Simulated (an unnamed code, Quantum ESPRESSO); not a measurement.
## CoRe in the Bh ordering: electron–phonon coupling with Quantum ESPRESSO

Wanted: phonons, linewidths and couplings of CoRe in the Bh ordering from a second program. The first relaxation steps of the session are not shown, so no cell shown is the starting entry, unless a step says so.

Method: DFT PBEsol, scalar-relativistic, plane waves, PAW, in the first sound run; inputs show where later runs differ, in the unnamed code and Quantum ESPRESSO 7.5.

The structure was built from a prototype and need not be the compound's stable phase.

### Step 1. The cell after earlier relaxation steps

Symmetry: P-6m2, No. 187, hexagonal system. Conventional cell: a = 2.646 Å, b = 2.646 Å, c = 4.094 Å, α = 90.00°, β = 90.00°, γ = 120.00°. Co has 6 Re at 2.55 Å and 6 Co at 2.65 Å nearest. Nearest to Re lie 6 Co at 2.55 Å and 6 Re at 2.65 Å. Farther neighbours are not listed.

### Step 2. Tight relaxation

Residual forces and stress shift phonon frequencies, so the cell is relaxed again, with tight thresholds and the mesh and smearing of this input. Earlier relaxation steps are not shown.

Contents of input.yaml:

```yaml
crystal:
  lattice:
    - [2.646468788, -2.9017e-06, 0.0]
    - [-1.323231881, 2.2919106516, 0.0]
    - [0.0, 0.0, 4.0940942599]
  atoms:
    - { symbol: Co, position: [0.3333333333, 0.6666666667, 0.25] }
    - { symbol: Re, position: [0.6666666667, 0.3333333333, 0.75] }
kpoints:
  mp_grid: { grid: [12, 12, 8] }
hamiltonian:
  xc: pbesol
scf:
  occupations: { method: methfessel_paxton, width: 0.2 }
output:
  forces: true
  stress: true
  eigenvalues: true
relax:
  adjacent_minimum: "off"
  f_tol: 0.001
  max_steps: 60
  cell: { stress_tol: 0.01 }
```

Started as:

```
$ dft run input.yaml --threads 4 --pin off --max-ram 8192MiB --backend cpu --events-out ev --progress --plain --runs-dir out
```

Numbers of over 12 decimals in the logs are rounded to 6 here.

The log of the run:

```text
[the first part of the log is left out]
  E_xc         = -560.421559
  E_vxc        = -510.402070  (∫ρ·V_xc dr)
  E_paw        = -10012.752672  (= ΣΔE_a)
  E_vpaw       = -631.690429  (= ΣTr[D̂ρ^β])
  E_aug_tail   = -0.000053  (compensation charges beyond the density's cutoff)
  E_ewald      = -4603.771077
  E_core_change = 0.421681  (= ΣΔE_core)
  E_smearing   = 0.001790  (= −TS)
  E_closure    = -0.000000  (closes the sum)
  Σ components = -15830.141822   (vs F -15830.141822, Δ=0.00e0)
--- Forces (eV/Å), atoms counted from 1 ---
  atom   1  Co     0.00000000     0.00000000    -0.00000000
  atom   2  Re    -0.00000000    -0.00000000     0.00000000
  max |Σ_I F_I| component: 9.25e-18 eV/Å
--- Stress (GPa, compression-positive) ---
        0.000887       0.000000       0.000000
        0.000000       0.000887      -0.000000
        0.000000      -0.000000       0.005516
  P = ⅓ Tr σ = 0.0024 GPa (0.024 kbar)
--- Band table (eV; the first three rows and the last of 95) ---
  k-point 0: bands = ["-72.2802", "-57.6211", "-35.9343", "-35.5138", "-35.5138", "-19.6118", "-18.8245", "-18.8245", "12.5518", "16.2613", "20.5751", "20.5751", "20.7358", "21.1635", "21.1635", "21.2274", "21.2274", "23.0491", "24.9298", "24.9298"]
  k-point 1: bands = ["-72.2802", "-57.6212", "-35.9335", "-35.5138", "-35.5138", "-19.6157", "-18.8246", "-18.8246", "12.7196", "16.2913", "20.4247", "20.4247", "20.6589", "21.0735", "21.0735", "21.4835", "21.4835", "22.5097", "24.9389", "24.9389"]
  k-point 2: bands = ["-72.2802", "-57.6214", "-35.9316", "-35.5138", "-35.5138", "-19.6253", "-18.8247", "-18.8247", "13.1820", "16.3445", "20.2316", "20.2316", "20.4613", "20.8901", "20.8901", "21.3493", "21.9166", "21.9166", "24.9406", "24.9406"]
  k-point 94: bands = ["-72.2617", "-57.4758", "-35.9119", "-35.6094", "-35.6065", "-19.7739", "-19.7710", "-19.3934", "17.7795", "18.2549", "18.8525", "19.1166", "19.8243", "20.3330", "21.6054", "21.7915", "22.7549", "24.6760", "27.6949", "31.3499"]
--- Relaxed structure (3 steps of the walk, 3 accepted, 1 SCFs on fresh bases) ---
  F+E_penalty+E_count = -15830.14182174 eV   max|allowed force component| = 7.170e-17 eV/Å   (the final SCF, on the basis selected at the relaxed cell)
  cell:  # Å, volume = 24.8277 Å³
    - [2.646111, -2.9013386194371025e-6, 0]
    - [-1.323053, 2.291601, 0]
    - [0, 0, 4.094403]
  atoms:
    - { symbol: Co, position: [0.333333, 0.666667, 0.25] }
    - { symbol: Re, position: [0.666667, 0.333333, 0.750000] }
```

The job ended after 4.2 s (4 threads of Arm Neoverse V2, shared host; peak memory 0.39 GiB; 15 s of CPU time).

Little changed from the start: no atom moved by 0.005 Å and no cell edge by 0.1 %.

Numbers from this step:

- pressure: 0.002430 GPa
- volume per atom: 12.41 Å³
- metallic on mesh: yes
- gap on the k-mesh: 0 eV

The largest force is now zero by symmetry and the largest stress component 0.0055 GPa.

### Step 3. Ground state with pw.x

ph.x needs a tightly converged ground state on the same k mesh; the cell is that of the step before.

This step: DFT PBEsol, scalar-relativistic, plane waves, GBRV ultrasoft pseudopotentials (Quantum ESPRESSO 7.5).

Contents of pw.in:

```
 &control
    calculation='scf',
    prefix='x',
    outdir='./tmp',
    pseudo_dir='./pseudo',
    tprnfor=.true.,
    tstress=.true.,
 /
 &system
    ibrav=0,
    nat=2,
    ntyp=2,
    ecutwfc=52.0,
    ecutrho=416.0,
    occupations='smearing',
    smearing='mp',
    degauss=0.01469973,
    nbnd=26,
 /
 &electrons
    conv_thr=1.0d-11,
    mixing_beta=0.5,
 /
ATOMIC_SPECIES
 Co     58.9332  Co.upf
 Re    186.2070  Re.upf
CELL_PARAMETERS angstrom
     2.646110718   -0.000002901    0.000000000
    -1.323052847    2.291600554    0.000000000
     0.000000000    0.000000000    4.094402761
ATOMIC_POSITIONS crystal
 Co     0.333333333   0.666666667   0.250000000
 Re     0.666666667   0.333333333   0.750000000
K_POINTS automatic
 10 10 6 0 0 0
```

Started as:

```
$ OMP_NUM_THREADS=1 mpirun -n 4 pw.x -nk 4 -in pw.in > pw.x.log
```

The log of the run:

```text
Program PWSCF v.7.5

     This program is part of the open-source Quantum ESPRESSO suite
     for quantum simulation of materials; please cite
         "P. Giannozzi et al., J. Phys.:Condens. Matter 21 395502 (2009);
         "P. Giannozzi et al., J. Phys.:Condens. Matter 29 465901 (2017);
         "P. Giannozzi et al., J. Chem. Phys. 152 154105 (2020);
     in publications or presentations arising from this work. More details at

     Message from routine setup:
     using ibrav=0 with symmetry is DISCOURAGED, use correct ibrav instead

     G-vector sticks info
     --------------------
     sticks:   dense  smooth     PW     G-vecs:    dense   smooth      PW
     Sum         721     361    121                24015     8483    1495

     Using Slab Decomposition

     bravais-lattice index     =            0
     lattice parameter (alat)  =       5.0004  a.u.
     unit-cell volume          =     167.5459 (a.u.)^3
     number of atoms/cell      =            2
     number of atomic types    =            2
     number of electrons       =        32.00
     number of Kohn-Sham states=           26
     kinetic-energy cutoff     =      52.0000  Ry
     charge density cutoff     =     416.0000  Ry
     scf convergence threshold =      1.0E-11
     mixing beta               =       0.5000
     number of iterations used =            8  plain     mixing
     Exchange-correlation= SLA  PW   PSX  PSC
                           (   1   4  10   8   0   0   0)

     celldm(1)=   5.000425  celldm(2)=   0.000000  celldm(3)=   0.000000
     celldm(4)=   0.000000  celldm(5)=   0.000000  celldm(6)=   0.000000

     crystal axes: (cart. coord. in units of alat)
               a(1) = (   1.000000  -0.000001   0.000000 )
               a(2) = (  -0.499999   0.866026   0.000000 )
               a(3) = (   0.000000   0.000000   1.547329 )

     reciprocal axes: (cart. coord. in units 2 pi/alat)
               b(1) = (  1.000001  0.577349 -0.000000 )
               b(2) = (  0.000001  1.154701 -0.000000 )
               b(3) = ( -0.000000 -0.000000  0.646275 )

     PseudoPot. # 1 for Co read from file:
     ./pseudo/Co.upf
     Pseudo is Ultrasoft + core correction, Zval = 17.0
     Using radial grid of  863 points,  6 beta functions with:
                l(1) =   0
                l(2) =   0
                l(3) =   1
                l(4) =   1
                l(5) =   2
                l(6) =   2
     Q(r) pseudized with  8 coefficients,  rinner =    1.200   1.200   1.200
                                                       1.200   1.200

     PseudoPot. # 2 for Re read from file:
     ./pseudo/Re.upf
     Pseudo is Ultrasoft + core correction, Zval = 15.0
     Using radial grid of  981 points,  8 beta functions with:
                l(1) =   0
                l(2) =   0
                l(3) =   1
                l(4) =   1
                l(5) =   2
                l(6) =   2
                l(7) =   3
                l(8) =   3
     Q(r) pseudized with  8 coefficients,  rinner =    1.150   1.150   1.150
                                                       1.150   1.150   1.150
                                                       1.150

     atomic species   valence    mass     pseudopotential
     Co               17.00    58.93320     Co( 1.00)
     Re               15.00   186.20700     Re( 1.00)

      6 Sym. Ops. (no inversion) found ( 3 have fractional translation)

   Cartesian axes

     site n.     atom                  positions (alat units)
         1        Co     tau(   1) = (   0.0000006   0.5773503   0.3868321  )
         2        Re     tau(   2) = (   0.5000003   0.2886746   1.1604964  )

     number of k points=    72  Methfessel-Paxton smearing, width (Ry)=  0.0147
                       cart. coord. in units 2pi/alat
        k(    1) = (   0.0000000   0.0000000   0.0000000), wk =   0.0033333
        k(    2) = (   0.0000000   0.0000000   0.1077125), wk =   0.0066667
        k(    3) = (   0.0000000   0.0000000   0.2154250), wk =   0.0066667
        k(    4) = (   0.0000000   0.0000000  -0.3231376), wk =   0.0033333
        k(    5) = (   0.0000001   0.1154701   0.0000000), wk =   0.0200000
        k(    6) = (   0.0000001   0.1154701   0.1077125), wk =   0.0400000
        k(    7) = (   0.0000001   0.1154701   0.2154250), wk =   0.0400000
        k(    8) = (   0.0000001   0.1154701  -0.3231376), wk =   0.0200000
        k(    9) = (   0.0000003   0.2309401   0.0000000), wk =   0.0200000
        k(   10) = (   0.0000003   0.2309401   0.1077125), wk =   0.0400000
        k(   11) = (   0.0000003   0.2309401   0.2154250), wk =   0.0400000
        k(   12) = (   0.0000003   0.2309401  -0.3231376), wk =   0.0200000
        k(   13) = (   0.0000004   0.3464102   0.0000000), wk =   0.0200000
        k(   14) = (   0.0000004   0.3464102   0.1077125), wk =   0.0400000
        k(   15) = (   0.0000004   0.3464102   0.2154250), wk =   0.0400000
        k(   16) = (   0.0000004   0.3464102  -0.3231376), wk =   0.0200000
[...]
k(   65) = (   0.1999995  -0.4618804   0.0000000), wk =   0.0200000
        k(   66) = (   0.1999995  -0.4618804   0.1077125), wk =   0.0400000
        k(   67) = (   0.1999995  -0.4618804   0.2154250), wk =   0.0400000
        k(   68) = (   0.1999995  -0.4618804  -0.3231376), wk =   0.0200000
        k(   69) = (   0.3000006   0.5196149   0.0000000), wk =   0.0200000
        k(   70) = (   0.3000006   0.5196149   0.1077125), wk =   0.0400000
        k(   71) = (   0.3000006   0.5196149   0.2154250), wk =   0.0400000
        k(   72) = (   0.3000006   0.5196149  -0.3231376), wk =   0.0200000

     Dense  grid:    24015 G-vectors     FFT dimensions: (  36,  36,  54)

     Smooth grid:     8483 G-vectors     FFT dimensions: (  24,  24,  36)

     Check: negative core charge=   -0.000015

     Initial potential from superposition of free atoms

     starting charge      30.5000, renormalised to      32.0000

     negative rho (up, down):  1.406E-01 0.000E+00
     Starting wfcs are   26 randomized atomic wfcs

     Self-consistent Calculation

     iteration #  1     ecut=    52.00 Ry     beta= 0.50
     Davidson diagonalization with overlap
     ethr =  1.00E-02,  avg # of iterations =  4.9

     negative rho (up, down):  1.286E-01 0.000E+00

     total energy              =    -478.80874284 Ry
     estimated scf accuracy    <      16.71615098 Ry

     iteration #  2     ecut=    52.00 Ry     beta= 0.50
     Davidson diagonalization with overlap
     ethr =  1.00E-02,  avg # of iterations =  3.0

[...]
-72.1488 -57.6183 -35.8028 -35.3942 -35.3942 -19.5532 -18.7689 -18.7689
    13.6808  16.4772  20.2763  20.2763  20.4517  20.7358  20.9036  20.9036
    22.3200  22.3200  25.0443  25.0443  35.3547  36.7689  41.1202  42.8000
    42.8000  45.3824

          k = 0.0000 0.0000-0.3231 (  1038 PWs)   bands (ev):

   -72.1488 -57.6184 -35.8014 -35.3942 -35.3942 -19.5598 -18.7690 -18.7690
    14.1903  16.3992  19.9703  20.2258  20.2258  20.3364  20.7689  20.7689
    22.5829  22.5829  25.0059  25.0059  36.0920  36.6729  42.4340  42.4340
    42.9384  43.0426

          k = 0.0000 0.1155 0.0000 (  1068 PWs)   bands (ev):

   -72.1473 -57.6058 -35.8048 -35.4070 -35.3974 -19.5156 -18.9055 -18.7998
    13.0814  16.6978  20.1170  20.9826  21.0491  21.1618  21.1962  21.3216
    21.6261  22.0589  25.0472  26.5245  32.3584  37.9367  41.1939  42.5294
    42.6383  43.6321

          k = 0.0000 0.1155 0.1077 (  1062 PWs)   bands (ev):

   -72.1473 -57.6059 -35.8036 -35.4070 -35.3974 -19.5216 -18.9054 -18.7998
[...]
42.5819  43.9566

          k = 0.0000 0.1155 0.2154 (  1055 PWs)   bands (ev):

[...]
42.5874  45.3021

          k = 0.0000 0.1155-0.3231 (  1058 PWs)   bands (ev):

[...]
42.5392  43.4022

          k = 0.0000 0.2309 0.0000 (  1062 PWs)   bands (ev):

[...]
40.8510  44.0196

          k = 0.0000 0.2309 0.1077 (  1064 PWs)   bands (ev):

[...]
40.7358  43.9232

          k = 0.0000 0.2309 0.2154 (  1066 PWs)   bands (ev):

[...]
41.5538  44.0469

          k = 0.0000 0.2309-0.3231 (  1056 PWs)   bands (ev):

[...]
42.4156  42.6311

          k = 0.0000 0.3464 0.0000 (  1052 PWs)   bands (ev):

[...]
42.8215  44.1263

          k = 0.0000 0.3464 0.1077 (  1066 PWs)   bands (ev):

[...]
41.7045  44.2357

          k = 0.0000 0.3464 0.2154 (  1067 PWs)   bands (ev):

[...]
40.6602  44.1686

          k = 0.0000 0.3464-0.3231 (  1060 PWs)   bands (ev):

[...]
k = 0.0000 0.4619 0.0000 (  1056 PWs)   bands (ev):

[...]
k = 0.0000 0.4619 0.1077 (  1061 PWs)   bands (ev):

[...]
k = 0.0000 0.4619 0.2154 (  1065 PWs)   bands (ev):

[...]
k = 0.0000 0.4619-0.3231 (  1068 PWs)   bands (ev):

[...]
k =-0.0000-0.5774 0.0000 (  1064 PWs)   bands (ev):

[...]
k =-0.0000-0.5774 0.1077 (  1070 PWs)   bands (ev):

[...]
k =-0.0000-0.5774 0.2154 (  1070 PWs)   bands (ev):

[...]
k =-0.0000-0.5774-0.3231 (  1056 PWs)   bands (ev):

[...]
k = 0.1000 0.1732 0.0000 (  1063 PWs)   bands (ev):

[...]
k = 0.1000 0.1732-0.3231 (  1064 PWs)   bands (ev):

[...]
k = 0.1000 0.2887-0.3231 (  1062 PWs)   bands (ev):

[...]
k = 0.1000 0.4041-0.3231 (  1064 PWs)   bands (ev):

[...]
k = 0.1000 0.5196-0.3231 (  1066 PWs)   bands (ev):

[...]
k = 0.1000-0.5196 0.0000 (  1059 PWs)   bands (ev):

[...]
k = 0.1000-0.5196 0.1077 (  1062 PWs)   bands (ev):

[...]
k = 0.1000-0.5196 0.2154 (  1063 PWs)   bands (ev):

[...]
k = 0.1000-0.5196-0.3231 (  1066 PWs)   bands (ev):

[...]
k = 0.1000-0.4041 0.0000 (  1063 PWs)   bands (ev):

[...]
k = 0.1000-0.4041 0.1077 (  1060 PWs)   bands (ev):

[...]
k = 0.1000-0.4041 0.2154 (  1066 PWs)   bands (ev):

[...]
k = 0.1000-0.4041-0.3231 (  1064 PWs)   bands (ev):

[...]
k = 0.1000-0.2887 0.0000 (  1061 PWs)   bands (ev):

[...]
k = 0.1000-0.2887 0.1077 (  1060 PWs)   bands (ev):

[...]
k = 0.1000-0.2887 0.2154 (  1060 PWs)   bands (ev):

[...]
k = 0.1000-0.2887-0.3231 (  1062 PWs)   bands (ev):

[...]
k = 0.2000 0.3464-0.3231 (  1066 PWs)   bands (ev):

[...]
k = 0.2000 0.4619 0.1077 (  1053 PWs)   bands (ev):

[...]
k = 0.2000 0.4619 0.2154 (  1064 PWs)   bands (ev):

[...]
k = 0.2000 0.4619-0.3231 (  1060 PWs)   bands (ev):

[...]
k = 0.2000 0.5774 0.0000 (  1056 PWs)   bands (ev):

[...]
k = 0.2000 0.5774 0.1077 (  1053 PWs)   bands (ev):

[...]
k = 0.2000 0.5774 0.2154 (  1059 PWs)   bands (ev):

[...]
k = 0.2000 0.5774-0.3231 (  1064 PWs)   bands (ev):

[...]
k = 0.2000-0.4619 0.0000 (  1054 PWs)   bands (ev):

[...]
39.5179  41.8965

          k = 0.2000-0.4619 0.1077 (  1053 PWs)   bands (ev):

[...]
39.1868  43.0461

          k = 0.2000-0.4619 0.2154 (  1064 PWs)   bands (ev):

[...]
39.7502  42.9676

          k = 0.2000-0.4619-0.3231 (  1060 PWs)   bands (ev):

[...]
40.4441  42.1498

          k = 0.3000 0.5196 0.0000 (  1050 PWs)   bands (ev):

[...]
39.3203  40.2418

          k = 0.3000 0.5196 0.1077 (  1049 PWs)   bands (ev):

[...]
17.7602  18.2878  18.6518  19.0420  19.8567  20.5723  21.7841  23.0353
    23.3208  23.9672  28.4590  29.2870  30.4195  33.8901  36.5325  38.2077
    39.9238  41.9021

          k = 0.3000 0.5196 0.2154 (  1057 PWs)   bands (ev):

   -72.1306 -57.4759 -35.7844 -35.4990 -35.4737 -19.8240 -19.5732 -19.3206
    17.6641  18.5052  18.7588  19.1651  19.9575  20.5359  21.6841  22.4021
    22.9999  24.4377  28.0660  30.4177  31.5108  32.3658  35.0270  36.5601
    41.3794  43.6227

          k = 0.3000 0.5196-0.3231 (  1058 PWs)   bands (ev):

   -72.1306 -57.4759 -35.7847 -35.4992 -35.4739 -19.8231 -19.5728 -19.3202
    17.5840  18.7167  18.7937  19.2247  20.0447  20.4506  21.7081  21.9215
    22.9753  24.8473  27.4199  31.3788  31.9023  32.2871  34.5651  35.1903
    42.0519  44.8021

     the Fermi energy is    22.5927 ev

!    total energy              =    -488.64048176 Ry
     estimated scf accuracy    <          1.8E-12 Ry
     smearing contrib. (-TS)   =       0.00044137 Ry
     internal energy E=F+TS    =    -488.64092313 Ry

     The total energy is F=E-TS. E is the sum of the following terms:
     one-electron contribution =    -176.77040898 Ry
     hartree contribution      =     111.06169594 Ry
     xc contribution           =     -84.56127703 Ry
     ewald contribution        =    -338.37093306 Ry

     convergence has been achieved in  25 iterations

     negative rho (up, down):  1.410E-01 0.000E+00

     Forces acting on atoms (cartesian axes, Ry/au):

     atom    1 type  1   force =     0.00000000    0.00000000    0.00000000
     atom    2 type  2   force =    -0.00000000   -0.00000000    0.00000000

     Total force =     0.000000     Total SCF correction =     0.000000

     Computing stress (Cartesian axis) and pressure

     negative rho (up, down):  1.410E-01 0.000E+00
          total   stress  (Ry/bohr**3)                   (kbar)     P=       -9.06
  -0.00006007  -0.00000000   0.00000000           -8.84       -0.00        0.00
  -0.00000000  -0.00006007   0.00000000           -0.00       -8.84        0.00
  -0.00000000  -0.00000000  -0.00006469           -0.00       -0.00       -9.52

     Writing all to output data dir ./tmp/x.save/ :
     XML data file, charge density, pseudopotentials, collected wavefunctions

   JOB DONE.
```

This step gave:

```
pressure : -0.9067 GPa
```

With these potentials, mesh and smearing the cell is at -0.91 GPa.

[end of part 1 of 4]

[Logs are printed without paths, hosts, clocks, repeated set-up lines and the standing remarks that a program may print on its own settings, such as how far it seeks lower states.]

[Hosts, paths, dates, database ids (printed as entryN), source tags and the programs' standing remarks are cut or masked in the printed files.]
